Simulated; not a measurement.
# Scatterers in a linear Fe chain, part 2 of 3

Wanted: T(E), conductance and thermopower of the chain with each of a few defects.

DFT PBE, plane waves, PAW; relaxation of a chain's period (the session's first sound run).

So far. Step 2 (Relaxing the period): The cell's length comes to 2.266 Å with an absolute moment of 3.33 μB a cell.

### 3. Bands of the perfect wire

This step: DFT PBE, plane waves, PAW; channels and complex bands of a perfect chain.

At the relaxed period the Bloch states of the perfect chain are found at each energy: those that move forward count the open channels, and those that decay describe how a disturbance dies away inside the wire itself. An energy step of 0.035 eV is under the 0.039 eV that the program asks for its thermal average at 300 K.

input.yaml reads:

```yaml
crystal:
  lattice:
    - [7.5, 0.0, 0.0]
    - [0.0, 7.5, 0.0]
    - [0.0, 0.0, 2.2659499311]
  atoms:
    - { symbol: Fe, position: [0.5, 0.5, 0.0], spin: 2.95 }
magnetization:
  spin_polarized: true
kpoints:
  mp_grid: { grid: [1, 1, 36] }
scf:
  occupations: { method: fermi_dirac, width: 0.05 }
hamiltonian:
  xc: pbe
output:
  transmission:
    e_range: [-2, 2]
    de: 0.035
    kmesh: [1, 1]
    reduced_basis: true
    leads: [[0, 0]]
```

Run with:

```bash
$ dft run input.yaml --threads 4 --pin off --max-ram 8192MiB --backend cpu --events-out ev --progress --plain --runs-dir out
```

Numbers of over 12 decimals in the logs are rounded to 6 here.

The program printed:

```text
[...]
Crystal: 1 atoms, lattice volume = 127.460 Å³
Basis set: ecut = 420 eV, 2511 PW (Γ)
Bands: 14, of which v1, the nominal top of the filled ones, is band 8 counted from 1 (7 counted from 0)
Symmetry: 16 space group operations
[...]
k-points: 19 of 36
[...]
Starting moments: Σ|m| = 2.95 μB on 1 of 1 site
[...]
SCF iter   1: F=—  HF=-4476.503775 eV  |F-HF|=—  |Δ(HF+E_count)|=         —  Δρ=2.99e-2 (↑2.99e-2 ↓2.17e-2)  dr2=1.27e0  dr2_m=5.66e-1  M=3.400 μB ∫|m|=3.409 μB  β_m=0.30  ethr=3.10e-3  ⟨swp⟩=5.3  Hψ=3056  notcnv=0
[...]
SCF iter  10: F=-4477.273306 eV  HF=-4477.273306 eV  |F-HF|=2.06e-9  |Δ(HF+E_count)|=   4.21e-8  Δρ=2.82e-6 (↑2.24e-6 ↓2.82e-6)  dr2=2.77e-9  dr2_m=5.32e-9  M=3.309 μB ∫|m|=3.327 μB  ethr=3.86e-10  ⟨swp⟩=3.4  Hψ=2149  notcnv=0
SCF 1 converged in 10 iterations: F = -4477.273306 eV  dr2 = 2.77e-9
[...]
transmission: 6 of 36 steps passed
transmission: 9 of 36 steps passed
[...]
transmission: 36 of 36 steps passed
SCF converged after 10 iterations
Magnetization: 3.3090 μB (9.6545 up, 6.3455 down)
Absolute magnetization: 3.3266 μB (∫|ρ↑−ρ↓|)
[...]
Per-site moments (μB) at R_I (Å): [(2.956893, 0.934704)]
Free energy (F): -4477.273306 eV
[...]
Internal energy: -4477.255102 eV  (E = F + TS)
E sigma→0 (E₀):  -4477.264204 eV
Entropy (-TS):   -0.018204 eV (-18.204 meV/atom)
Fermi energy:    -1.861092 eV
[...]
--- Band table (eV; the first three rows and the last of 38) ---
  k-point 0 ↑: bands = [... 4 lower, -6.6117, -5.1165, -4.8581, -4.4702, -2.8562, -2.8562, -0.4897, -0.4897, ... 2 higher]
  k-point 1 ↑: bands = [... 4 lower, -6.5802, -5.1125, -4.8539, -4.4564, -2.8922, -2.8922, -0.4456, -0.4456, ... 2 higher]
  k-point 2 ↑: bands = [... 4 lower, -6.4861, -5.1006, -4.8416, -4.4148, -2.9935, -2.9935, -0.3198, -0.3198, ... 2 higher]
  k-point 18 ↓: bands = [... 4 lower, -3.0995, -3.0995, -1.2018, -0.7905, -0.0494, 1.8934, 6.0364, 7.5450, ... 2 higher]
--- Transmission ---
  basis      : 497 plane waves across, 3 finite elements along
  points     : 1, standing for a mesh of 1 x 1
  filling    : by the input's occupations and mesh, since the crystals that have channels conduct as metals do. If one of these is a semiconductor, that mesh has misplaced its level
  energies   : 115 from -2.000000 to 1.990000 eV about the Fermi level, 0.035000 eV apart; the leads are filled to 0.000000 eV, and channels, transmission and decay are at -0.005000 eV
  crystal 0  : Fe1, at the sites [0, 0], period 2.2659 Å: whole cells are its period
    offset         : up to 0.0000 Å between an atom of the period and one for which it stands
    filled         : 13.3 meV over the level at which it is neutral
    channels       : 1.000000e0 up, 5.000000e0 down
    conductance    : 4.1311e14 S/m² at 300 K; may be off by some 0.0 % by where its bands' edges are placed, 0.0 % from the distance to neutral
```

Elapsed: 19 s, on 4 threads of Arm Neoverse V1, shared host; peak memory 0.46 GiB.

This step gave:

| Item | Value |
| --- | --- |
| energy at zero smearing | -4477.2642 eV |
| total moment | 3.309 μB |
| absolute moment | 3.327 μB |
| channels at the energy nearest the Fermi level, spin up | 1 |
| channels at the energy nearest the Fermi level, spin down | 5 |
| conductance of the lead as this run defines it | 2.999 G₀ |
| band gap | 0 eV |

Table of open channels of the lead by energy, zero at the Fermi level:

| energy (eV) | spin up | spin down |
| --- | --- | --- |
| -2.00 | 4 | 1 |
| -1.90 | 4 | 1 |
| -1.79 | 4 | 1 |
| -1.69 | 4 | 1 |
| -1.58 | 4 | 1 |
| -1.48 | 4 | 1 |
| -1.37 | 4 | 1 |
| -1.23 | 4 | 3 |
| -1.12 | 4 | 3 |
| -1.02 | 3 | 3 |
| -0.92 | 1 | 3 |
| -0.81 | 1 | 3 |
| -0.70 | 1 | 3 |
| -0.60 | 1 | 4 |
| -0.49 | 1 | 4 |
| -0.39 | 1 | 4 |
| -0.28 | 1 | 4 |
| -0.18 | 1 | 4 |
| -0.07 | 1 | 5 |
| -0.01 | 1 | 5 |
| 0.07 | 1 | 5 |
| 0.17 | 1 | 5 |
| 0.28 | 1 | 6 |
| 0.38 | 1 | 6 |
| 0.48 | 1 | 6 |
| 0.59 | 1 | 6 |
| 0.69 | 1 | 5 |
| 0.80 | 1 | 5 |
| 0.91 | 1 | 5 |
| 1.01 | 1 | 5 |
| 1.11 | 1 | 4 |
| 1.22 | 1 | 4 |
| 1.36 | 1 | 4 |
| 1.47 | 3 | 4 |
| 1.57 | 3 | 4 |
| 1.68 | 3 | 4 |
| 1.78 | 3 | 4 |
| 1.89 | 3 | 1 |
| 1.99 | 3 | 3 |

Spin up; the slowest values at each energy, most degenerate partners merged, listed up to 1.5 1/Å. Table of Im kz of the slowest decaying states by energy, zero at the Fermi level:

| energy (eV) | decay 1 (Å⁻¹) | decay 2 (Å⁻¹) | decay 3 (Å⁻¹) | decay 4 (Å⁻¹) |
| --- | --- | --- | --- | --- |
| -2.000 | 0.704 | 0.864 | 1.20 | 1.23 |
| -1.790 | 0.822 | 0.949 | 1.18 | 1.21 |
| -1.615 | 0.899 | 1.01 | 1.16 | 1.19 |
| -1.405 | 0.976 | 1.07 | 1.15 | 1.16 |
| -1.195 | 1.04 | 1.12 | 1.13 | 1.14 |
| -0.985 | 0.0407 | 0.207 | 1.10 | 1.11 |
| -0.810 | 0.165 | 0.313 | 1.09 | 1.09 |
| -0.600 | 0.228 | 0.401 | 1.06 | 1.08 |
| -0.390 | 0.264 | 0.470 | 1.03 | 1.06 |
| -0.215 | 0.283 | 0.517 | 1.01 | 1.05 |
| -0.005 | 0.295 | 0.567 | 0.982 | 1.03 |
| 0.205 | 0.296 | 0.609 | 0.952 | 1.02 |
| 0.415 | 0.289 | 0.647 | 0.921 | 1.00 |
| 0.590 | 0.274 | 0.676 | 0.894 | 0.994 |
| 0.800 | 0.247 | 0.707 | 0.861 | 0.982 |
| 1.010 | 0.206 | 0.735 | 0.826 | 0.970 |
| 1.185 | 0.153 | 0.757 | 0.796 | 0.961 |
| 1.395 | 0.759 | 0.781 | 0.940 | 0.950 |
| 1.605 | 0.720 | 0.804 | 0.908 | 0.939 |
| 1.815 | 0.678 | 0.824 | 0.875 | 0.928 |

Spin down; the slowest values at each energy, most degenerate partners merged, listed up to 1.5 1/Å. Im kz of the slowest decaying states against energy, zero at the Fermi level:

| energy (eV) | decay 1 (Å⁻¹) | decay 2 (Å⁻¹) | decay 3 (Å⁻¹) | decay 4 (Å⁻¹) |
| --- | --- | --- | --- | --- |
| -2.000 | 0.552 | 0.668 | 1.06 | 1.15 |
| -1.790 | 0.473 | 0.616 | 1.02 | 1.11 |
| -1.615 | 0.393 | 0.568 | 0.976 | 1.08 |
| -1.405 | 0.264 | 0.503 | 0.921 | 1.03 |
| -1.195 | 0.427 | 0.857 | 0.979 | 1.10 |
| -0.985 | 0.331 | 0.783 | 0.921 | 1.08 |
| -0.810 | 0.217 | 0.710 | 0.867 | 1.06 |
| -0.600 | 0.601 | 0.792 | 1.03 | 1.10 |
| -0.390 | 0.448 | 0.702 | 1.00 | 1.08 |
| -0.215 | 0.222 | 0.610 | 0.983 | 1.05 |
| -0.005 | 0.460 | 0.957 | 1.03 | 1.21 |
| 0.205 | 0.173 | 0.931 | 0.998 | 1.18 |
| 0.415 | 0.905 | 0.968 | 1.15 | 1.34 |
| 0.590 | 0.883 | 0.942 | 1.12 | 1.32 |
| 0.800 | 0.354 | 0.858 | 0.910 | 1.09 |
| 1.010 | 0.540 | 0.833 | 0.877 | 1.06 |
| 1.185 | 0.318 | 0.644 | 0.813 | 0.848 |
| 1.395 | 0.515 | 0.74 | 0.790 | 0.812 |
| 1.605 | 0.641 | 0.770 | 0.775 | 0.818 |
| 1.815 | 0.0300 | 0.735 | 0.736 | 0.752 |

By hand: the program gives 4.1311 × 10^14 S/m² over the cell's cross-section of 56.25 Å² = 5.625 × 10^-19 m², so one cell conducts 2.324 × 10^-4 S. Divided by G0 = 2e²/h = 7.748 × 10^-5 S this is 3.00 G0, a resistance of 4.30 kΩ.

At the computed energy nearest the Fermi level there are 1 spin-up and 5 spin-down channels, and the thermal average gives 3.00 G₀.

### 4. Relaxation of the scattering region

This step: DFT PBE, plane waves, PAW; relaxation of a junction in a chain, ends held.

System of this step: linear Fe chain, one Fe replaced by Cr. The cell holds 13 atoms: 12 Fe and 1 Cr. Cell: a = 7.500 Å, b = 7.500 Å, c = 29.583 Å, α = 90.0°, β = 90.0°, γ = 90.0°. Regions: held atoms, 8 atoms (8 Fe); free atoms, 5 atoms (4 Fe and 1 Cr). Vacuum lies along a and b. The structure's axis is c.

5 atoms at the defect are free to relax, while 8 stay where the perfect chain has them, so that the ends still repeat as a lead.

input.yaml reads:

```yaml
crystal:
  lattice:
    - [7.5, 0.0, 0.0]
    - [0.0, 7.5, 0.0]
    - [0.0, 0.0, 29.5833491043]
  atoms:
    - { symbol: Fe, position: [0.5, 0.5, 0.0], spin: 2.95 }
    - { symbol: Fe, position: [0.5, 0.5, 0.07659545], spin: 2.95 }
    - { symbol: Fe, position: [0.5, 0.5, 0.1531909], spin: 2.95 }
    - { symbol: Fe, position: [0.5, 0.5, 0.229786349], spin: 2.95 }
    - { symbol: Fe, position: [0.5, 0.5, 0.306381799], spin: 2.95 }
    - { symbol: Fe, position: [0.5, 0.5, 0.382977249], spin: 2.95 }
    - { symbol: Cr, position: [0.5, 0.5, 0.461702275], spin: 5.0 }
    - { symbol: Fe, position: [0.5, 0.5, 0.540427301], spin: 2.95 }
    - { symbol: Fe, position: [0.5, 0.5, 0.617022751], spin: 2.95 }
    - { symbol: Fe, position: [0.5, 0.5, 0.693618201], spin: 2.95 }
    - { symbol: Fe, position: [0.5, 0.5, 0.770213651], spin: 2.95 }
    - { symbol: Fe, position: [0.5, 0.5, 0.8468091], spin: 2.95 }
    - { symbol: Fe, position: [0.5, 0.5, 0.92340455], spin: 2.95 }
magnetization:
  spin_polarized: true
kpoints:
  mp_grid: { grid: [1, 1, 3] }
scf:
  occupations: { method: fermi_dirac, width: 0.05 }
hamiltonian:
  xc: pbe
relax:
  constraints: [{ sites: [0, 1, 2, 3, 9, 10, 11, 12] }]
  f_tol: 0.03
  max_steps: 40
```

The program printed:

```text
[...]
Crystal: 13 atoms, lattice volume = 1664.063 Å³
Basis set: ecut = 420 eV, 32571 PW (Γ), exchange–correlation on 108×108×400 points (8 copies of the dense FFT grid, shifted against one another)
Bands: 148, of which v1, the nominal top of the filled ones, is band 103 counted from 1 (102 counted from 0)
Symmetry: 16 space group operations
[...]
k-points: 2 of 3
[...]
Starting moments: Σ|m| = 40.4 μB on 13 of 13 sites
[...]
SCF iter   1: F=—  HF=-57088.348755 eV  |F-HF|=—  |Δ(HF+E_count)|=         —  Δρ=2.96e-2 (↑2.96e-2 ↓1.91e-2)  dr2=2.34e1  dr2_m=5.58e0  M=44.881 μB ∫|m|=44.968 μB  β_m=0.30  ethr=3.10e-3  ⟨swp⟩=8.8  Hψ=2594  notcnv=0  defer=1
[...]
SCF iter  21: F=-57102.057337 eV  HF=-57102.057356 eV  |F-HF|=1.91e-5  |Δ(HF+E_count)|=   1.37e-6  Δρ=2.96e-5 (↑2.96e-5 ↓4.64e-6)  dr2=2.16e-5  dr2_m=3.48e-6  M=-34.697 μB ∫|m|=43.977 μB  ethr=2.64e-9  ⟨swp⟩=1.5  Hψ=1715  notcnv=0
SCF 1 converged in 21 iterations: F = -57102.057337 eV  dr2 = 2.16e-5
[...]
relax step   1: F+E_penalty+E_count = -57102.05733661 eV  Δ(F+E_penalty+E_count) = +0.000e0 eV  max|allowed force component| = 5.367e-1 eV/Å  Δτ_max = 0.0000 Å  (21 SCF iters, dr2 threshold 2.25e-5 eV, accepted)
[...]
Starting moments: Σ|m| = 40.4 μB on 13 of 13 sites; this step starts from the density that it was given
[...]
SCF iter   7: F=-57102.080852 eV  HF=-57102.080862 eV  |F-HF|=9.55e-6  |Δ(HF+E_count)|=   4.42e-6  Δρ=1.99e-5 (↑1.99e-5 ↓6.32e-6)  dr2=1.13e-5  dr2_m=1.67e-6  M=-34.690 μB ∫|m|=44.023 μB  ethr=3.92e-9  ⟨swp⟩=2.0  Hψ=1718  notcnv=0
the starting moments were not kept: 12 of 13 ended reversed and 1 kept their direction, counting a site from 0.1 μB. The largest reversed, site 2 (counted from 0, in the order of the report's site_moments_mub), started with +2.95 μB and closes at -3.0e0 μB in its sphere.
SCF 2 converged in 7 iterations: F = -57102.080852 eV  dr2 = 1.13e-5
[...]
relax step   2: F+E_penalty+E_count = -57102.08085207 eV  Δ(F+E_penalty+E_count) = -2.352e-2 eV  max|allowed force component| = 5.177e-1 eV/Å  Δτ_max = 0.0128 Å  (7 SCF iters, dr2 threshold 1.80e-5 eV, accepted)
[...]
SCF iter  11: F=-57101.893854 eV  HF=-57101.893860 eV  |F-HF|=6.10e-6  |Δ(HF+E_count)|=   4.77e-6  Δρ=2.08e-5 (↑2.08e-5 ↓4.92e-6)  dr2=7.84e-6  dr2_m=1.49e-6  M=-34.495 μB ∫|m|=44.346 μB  ethr=3.58e-9  ⟨swp⟩=1.0  Hψ=1623  notcnv=0
[...]
SCF 3 converged in 11 iterations: F = -57101.893854 eV  dr2 = 7.84e-6
[...]
relax step   3: F+E_penalty+E_count = -57101.89385438 eV  Δ(F+E_penalty+E_count) = +1.870e-1 eV  max|allowed force component| = 1.996e0 eV/Å  Δτ_max = 0.1984 Å  (11 SCF iters, dr2 threshold 1.68e-5 eV, rejected (line search))
[...]
relax step   4: F+E_penalty+E_count = -57102.15041373 eV  Δ(F+E_penalty+E_count) = -6.956e-2 eV  max|allowed force component| = 2.887e-1 eV/Å  Δτ_max = 0.0992 Å  (14 SCF iters, accepted)
[...]
relax step   5: F+E_penalty+E_count = -57102.16022581 eV  Δ(F+E_penalty+E_count) = -9.812e-3 eV  max|allowed force component| = 2.965e-2 eV/Å  Δτ_max = 0.0327 Å  (7 SCF iters, dr2 threshold 2.59e-5 eV, accepted)
[...]
relax step   6: F+E_penalty+E_count = -57102.16024456 eV  Δ(F+E_penalty+E_count) = -1.875e-5 eV  max|allowed force component| = 3.208e-2 eV/Å  Δτ_max = 0.0000 Å  (6 SCF iters, accepted)
SCF iter   1: F=—  HF=-57102.155387 eV  |F-HF|=—  |Δ(HF+E_count)|=         —  Δρ=1.02e-3 (↑1.02e-3 ↓9.09e-4)  dr2=2.01e-4  dr2_m=1.41e-2  M=-34.646 μB ∫|m|=44.220 μB  β_m=0.65  ethr=1.92e-6  ⟨swp⟩=2.5  Hψ=1241  notcnv=0  defer=71
[...]
SCF iter   8: F=-57102.160351 eV  HF=-57102.160351 eV  |F-HF|=4.82e-8  |Δ(HF+E_count)|=   1.88e-8  Δρ=1.90e-6 (↑1.90e-6 ↓4.83e-7)  dr2=5.88e-8  dr2_m=1.79e-8  M=-34.645 μB ∫|m|=44.219 μB  ethr=4.45e-12  ⟨swp⟩=1.5  Hψ=1585  notcnv=0
[...]
SCF 7 converged in 8 iterations: F = -57102.160351 eV  dr2 = 5.88e-8
relax step   7: F+E_penalty+E_count = -57102.16035072 eV  Δ(F+E_penalty+E_count) = -1.062e-4 eV  max|allowed force component| = 3.102e-3 eV/Å  Δτ_max = 0.0043 Å  (8 SCF iters, accepted)
NSCF: frozen V_eff on 2 k-points
the band table was solved once a step of the walk had ended and its energy, with any forces and stress, was formed, with the checks that follow a solve (2804 applications of the Hamiltonian). They found nothing against the state; the energy, forces and stress were not computed again (output.eigenvalues in the input reference)
SCF converged after 8 iterations
Magnetization: -34.6454 μB (85.6773 up, 120.3227 down)
Absolute magnetization: 44.2203 μB (∫|ρ↑−ρ↓|, with the PAW one-centre terms)
[...]
Per-site moments (μB) at R_I (Å): [(-2.967630, 0.934704), (-2.951507, 0.934704), (-2.975155, 0.934704), (-2.982365, 0.934704), (-2.813317, 0.872170), (-2.743359, 0.872170), (3.593065, 0.980013), (-2.743359, 0.872170), (-2.813317, 0.872170), (-2.982365, 0.934704), (-2.975155, 0.934704), (-2.951507, 0.934704), (-2.967630, 0.934704)]
Free energy (F): -57102.160351 eV
[...]
Internal energy: -57101.925285 eV  (E = F + TS)
E sigma→0 (E₀):  -57102.042818 eV
Entropy (-TS):   -0.235066 eV (-18.082 meV/atom)
Fermi energy:    -1.882510 eV
[...]
--- Forces (eV/Å), atoms counted from 1 ---
  atom   1  Fe    -0.00000000     0.00000000    -0.15648967
  atom   2  Fe     0.00000000     0.00000000     0.01297746
  atom   3  Fe     0.00000000     0.00000000     0.34766079
  atom   4  Fe     0.00000000     0.00000000    -0.34748717
  atom   5  Fe     0.00000000     0.00000000     0.00134480
  atom   6  Fe     0.00000000     0.00000000     0.00310156
  atom   7  Cr     0.00000000     0.00000000     0.00000000
  atom   8  Fe     0.00000000     0.00000000    -0.00310156
  atom   9  Fe     0.00000000     0.00000000    -0.00134480
  atom  10  Fe     0.00000000     0.00000000     0.34748717
  atom  11  Fe     0.00000000     0.00000000    -0.34766079
  atom  12  Fe     0.00000000     0.00000000    -0.01297746
  atom  13  Fe    -0.00000000     0.00000000     0.15648967
  max |Σ_I F_I| component: 5.55e-17 eV/Å
--- Band table (eV) ---
  k-point 0 ↑: bands = [... 99 lower, -1.4130, -1.4065, -1.3451, -1.3221, -1.2893, -1.2442, -1.2249, -1.2029, ... 41 higher]
  k-point 1 ↑: bands = [... 99 lower, -1.4161, -1.3505, -1.3162, -1.2824, -1.2497, -1.2230, -1.1924, -1.1847, ... 41 higher]
  k-point 0 ↓: bands = [... 99 lower, -4.1953, -4.0369, -3.9239, -3.9007, -3.9007, -3.7077, -3.5354, -3.5354, ... 41 higher]
  k-point 1 ↓: bands = [... 99 lower, -4.2076, -4.0892, -3.8843, -3.8843, -3.8570, -3.7427, -3.6141, -3.5601, ... 41 higher]
--- Relaxed structure (7 steps of the walk, 6 accepted, 0 SCFs on fresh bases) ---
  F+E_penalty+E_count = -57102.16035072 eV   max|allowed force component| = 3.102e-3 eV/Å
  atoms:
    - { symbol: Fe, position: [0.5, 0.5, 7.692309663174758e-11] }
    - { symbol: Fe, position: [0.5, 0.5, 0.076595] }
    - { symbol: Fe, position: [0.5, 0.5, 0.153191] }
    - { symbol: Fe, position: [0.5, 0.5, 0.229786] }
    - { symbol: Fe, position: [0.5, 0.5, 0.309923] }
    - { symbol: Fe, position: [0.5, 0.5, 0.381394] }
    - { symbol: Cr, position: [0.5, 0.5, 0.461702] }
    - { symbol: Fe, position: [0.5, 0.5, 0.542011] }
    - { symbol: Fe, position: [0.5, 0.5, 0.613482] }
    - { symbol: Fe, position: [0.5, 0.5, 0.693618] }
    - { symbol: Fe, position: [0.5, 0.5, 0.770214] }
    - { symbol: Fe, position: [0.5, 0.5, 0.846809] }
    - { symbol: Fe, position: [0.5, 0.5, 0.923405] }
```

The job ended after 3.6 min (4 threads; peak memory 4.1 GiB).

Step by step:

| step | energy less that of the first step (eV) | largest force component (eV/Å) |
| --- | --- | --- |
| 1 | 0.0000 | 0.5367 |
| 2 | -0.0235 | 0.5177 |
| 3 | 0.1635 | 1.9958 |
| 4 | -0.0931 | 0.2887 |
| 5 | -0.1029 | 0.0297 |
| 6 | -0.1029 | 0.0321 |
| 7 | -0.1030 | 0.0031 |

Relaxation step 3 was tried and not accepted.

Forces are held to the 16 operations that the run works with; a distortion that breaks them can't arise in this run.

The atoms that moved most (Å):

| atom | dx | dy | dz | length |
| --- | --- | --- | --- | --- |
| Fe5 | 0.000 | 0.000 | 0.105 | 0.105 |
| Fe9 | 0.000 | 0.000 | -0.105 | 0.105 |
| Fe8 | 0.000 | 0.000 | 0.047 | 0.047 |
| Fe6 | 0.000 | 0.000 | -0.047 | 0.047 |

This step gave:

- energy at zero smearing: -57102.0428 eV
- total moment: -34.65 μB
- absolute moment: 44.22 μB

Site moment by atom:

| atom | site moment (μB) |
| --- | --- |
| Fe1 | -2.97 |
| Fe2 | -2.95 |
| Fe3 | -2.98 |
| Fe4 | -2.98 |
| Fe5 | -2.81 |
| Fe6 | -2.74 |
| Cr7 | 3.59 |
| Fe8 | -2.74 |
| Fe9 | -2.81 |
| Fe10 | -2.98 |
| Fe11 | -2.98 |
| Fe12 | -2.95 |
| Fe13 | -2.97 |

The largest force component on a free atom ends at 0.003 eV/Å, under the limit of 0.03. Cr ends nearest to Fe at 2.38 Å and Fe at 2.38 Å; its sphere holds +3.59 μB.

(Part 2 of 3 ends here.)

[Logs are printed without paths, hosts, clocks, repeated set-up lines and the standing remarks that a program may print on its own settings, such as how far it seeks lower states.]

[Hosts, paths, dates, database ids (printed as entryN), source tags and the programs' standing remarks are cut or masked in the printed files.]
